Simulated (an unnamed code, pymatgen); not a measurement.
# Powder patterns of MoS with pymatgen

Wanted: positions, intensities and indices of the lines of MoS. A made-up structure: cell and coordinates come from a PBE relaxation of a made-up starting structure.

Library: pymatgen 2026.9.24; kinematic powder X-ray diffraction, neutral independent atoms without anomalous dispersion, Lorentz-polarisation factor of an unpolarised beam without monochromator. For the neutron runs: kinematic powder neutron diffraction, constant wavelength, bound coherent scattering lengths of natural elements, Lorentz factor 1/(sin² θ cos θ), nuclear scattering alone.

## Run 1: Cu Kα (mean) X-rays, λ = 1.54184 Å

File sample.cif:

```cif
data_sample
_cell_length_a 4.95611
_cell_length_b 4.95611
_cell_length_c 4.95611
_cell_angle_alpha 90.0000
_cell_angle_beta 90.0000
_cell_angle_gamma 90.0000
_space_group_name_H-M_alt 'P 1'
_space_group_IT_number 1
loop_
_space_group_symop_operation_xyz
  'x,y,z'
loop_
_atom_site_label
_atom_site_type_symbol
_atom_site_fract_x
_atom_site_fract_y
_atom_site_fract_z
_atom_site_occupancy
  Mo1 Mo 0.500000 0.000000 0.000000 1
  Mo2 Mo 0.500000 0.500000 0.500000 1
  Mo3 Mo 0.000000 0.000000 0.500000 1
  Mo4 Mo 0.000000 0.500000 0.000000 1
  S1 S 0.000000 0.000000 0.000000 1
  S2 S 0.000000 0.500000 0.500000 1
  S3 S 0.500000 0.000000 0.500000 1
  S4 S 0.500000 0.500000 0.000000 1
```

Contents of run.py:

```python
from pymatgen.analysis.diffraction.xrd import XRDCalculator
from pymatgen.core import Structure

s = Structure.from_file("sample.cif")
print(s.composition.formula, "|", len(s), "sites | density %.3f g/cm^3" % s.density)
calc = XRDCalculator(wavelength="CuKa", debye_waller_factors={"Mo": 1.05, "S": 1.12})
pat = calc.get_pattern(s, two_theta_range=(5, 80))
from math import pi
print("  2theta        Q        d        I  hkl")
for tt, d, i, hkls in zip(pat.x, pat.d_hkls, pat.y, pat.hkls):
    if i >= 1:
        print(f"{tt:8.3f} {2 * pi / d:8.4f} {d:8.4f} {i:8.2f}  " + " ".join("(" + " ".join(map(str, h["hkl"])) + ")x%d" % h["multiplicity"] for h in hkls))
```

```console
$ python run.py
```

```text
Mo4 S4 | 8 sites | density 6.984 g/cm^3
  2theta        Q        d        I  hkl
  31.259   2.1958   2.8614    50.02  (1 1 1)x8
  36.251   2.5355   2.4781   100.00  (2 0 0)x6
  52.203   3.5858   1.7522    60.54  (2 2 0)x12
  62.115   4.2047   1.4943    17.96  (3 1 1)x24
  65.209   4.3917   1.4307    18.58  (2 2 2)x8
  76.954   5.0711   1.2390     8.02  (4 0 0)x6
```

Run time: 1.5 s on 4 threads of Arm Neoverse V1, with other jobs on the host, peak memory 0.16 GiB.

6 lines are printed; the strongest is 200 at 36.25° (d = 2.478 Å).

## Run 2: neutrons of λ = 1.1545 Å

Contents of run.py:

```python
from pymatgen.analysis.diffraction.neutron import NDCalculator
from pymatgen.core import Lattice, Structure

s = Structure.from_spacegroup(
    "Fm-3m", Lattice.cubic(4.95611),
    ["Mo", "S"],
    [[0.5, 0, 0],
     [0, 0, 0]], tol=1e-3)
print(s.composition.formula, "|", len(s), "sites | density %.3f g/cm^3" % s.density)
calc = NDCalculator(wavelength=1.1545, debye_waller_factors={"Mo": 0.55, "S": 0.94})
pat = calc.get_pattern(s, two_theta_range=(1, 150))
from math import pi
print("  2theta        Q        d        I  hkl")
for tt, d, i, hkls in zip(pat.x, pat.d_hkls, pat.y, pat.hkls):
    if i >= 0.1:
        print(f"{tt:8.3f} {2 * pi / d:8.4f} {d:8.4f} {i:8.2f}  " + " ".join("(" + " ".join(map(str, h["hkl"])) + ")x%d" % h["multiplicity"] for h in hkls))
```

```console
$ python run.py
```

```text
Mo4 S4 | 8 sites | density 6.984 g/cm^3
  2theta        Q        d        I  hkl
  23.277   2.1958   2.8614    30.00  (1 1 1)x8
  26.941   2.5355   2.4781   100.00  (2 0 0)x6
  38.469   3.5858   1.7522    97.58  (2 2 0)x12
  45.448   4.2047   1.4943    24.92  (3 1 1)x24
  47.591   4.3917   1.4307    42.40  (2 2 2)x8
  55.536   5.0711   1.2390    23.37  (4 0 0)x6
  61.020   5.5261   1.1370    14.73  (3 3 1)x24
  62.783   5.6696   1.1082    73.46  (4 2 0)x24
  69.584   6.2108   1.0117    60.30  (4 2 2)x24
  74.488   6.5875   0.9538    14.24  (5 1 1)x24 (3 3 3)x8
  82.427   7.1716   0.8761    22.18  (4 4 0)x12
  87.111   7.5002   0.8377    17.19  (5 3 1)x48
  88.667   7.6066   0.8260    49.15  (6 0 0)x6 (4 4 2)x24
  94.891   8.0181   0.7836    35.48  (6 2 0)x24
  99.594   8.3133   0.7558     7.45  (5 3 3)x24
 101.174   8.4094   0.7472    32.58  (6 2 2)x24
 107.597   8.7833   0.7154    10.15  (4 4 4)x8
 112.564   9.0537   0.6940    13.82  (7 1 1)x24 (5 5 1)x24
 114.258   9.1420   0.6873    29.01  (6 4 0)x24
 121.290   9.4871   0.6623    56.57  (6 4 2)x48
 126.925   9.7379   0.6452    21.03  (7 3 1)x48 (5 5 3)x24
 137.428  10.1421   0.6195     7.52  (8 0 0)x6
 144.867  10.3771   0.6055     8.62  (7 3 3)x24
 147.667  10.4543   0.6010    70.03  (8 2 0)x24 (6 4 4)x24
```

Run time: 1.9 s on 4 threads of Arm Neoverse V1, on a shared host, peak memory 0.16 GiB.

24 lines are printed; the strongest is 200 at 26.94° (d = 2.478 Å).

## Run 3: Co Kα1 X-rays, λ = 1.78896 Å

run.py:

```python
from pymatgen.analysis.diffraction.xrd import XRDCalculator
from pymatgen.core import Lattice, Structure

s = Structure.from_spacegroup(
    "Fm-3m", Lattice.cubic(4.95611),
    ["Mo", "S"],
    [[0.5, 0, 0],
     [0, 0, 0]], tol=1e-3)
print(s.composition.formula, "|", len(s), "sites | density %.3f g/cm^3" % s.density)
calc = XRDCalculator(wavelength="CoKa1", debye_waller_factors={"Mo": 0.38, "S": 0.65})
pat = calc.get_pattern(s, two_theta_range=(0, 150))
rows = sorted(zip(pat.y, pat.x, pat.d_hkls, pat.hkls), key=lambda r: -r[0])[:25]
print("the strongest lines\n     I   2theta       d  hkl")
for i, tt, d, hkls in rows:
    print("%6.1f %8.3f %7.4f  " % (i, tt, d) + " ".join("(" + " ".join(map(str, h["hkl"])) + ")x%d" % h["multiplicity"] for h in hkls))
```

```console
$ python run.py
```

```text
Mo4 S4 | 8 sites | density 6.984 g/cm^3
the strongest lines
     I   2theta       d  hkl
 100.0   42.318  2.4781  (2 0 0)x6
  62.2   61.391  1.7522  (2 2 0)x12
  50.4   36.432  2.8614  (1 1 1)x8
  41.1  124.299  1.0117  (4 2 2)x24
  37.1  107.633  1.1082  (4 2 0)x24
  20.7   77.394  1.4307  (2 2 2)x8
  20.6  139.372  0.9538  (5 1 1)x24 (3 3 3)x8
  20.1   73.537  1.4943  (3 1 1)x24
  10.7  103.755  1.1370  (3 3 1)x24
  10.5   92.427  1.2390  (4 0 0)x6
```

Run time: 1.9 s on 4 threads of Arm Neoverse V1, on a shared host, peak memory 0.18 GiB.

10 lines are printed; the strongest is 200 at 42.32° (d = 2.478 Å).

**Reading.** The cell of run 1 is cubic, Fm-3m. All indices obey h, k, l all odd or all even, so the lattice is face-centred (F). The space group sets no further condition on zones or rows. Absences alone leave F23, Fm-3, F432, F-43m and Fm-3m; intensities must choose among them.

[Logs are printed without paths, hosts, clocks, repeated set-up lines and the standing remarks that a program may print on its own settings, such as how far it seeks lower states.]

[A formula made up here can match a known compound.]
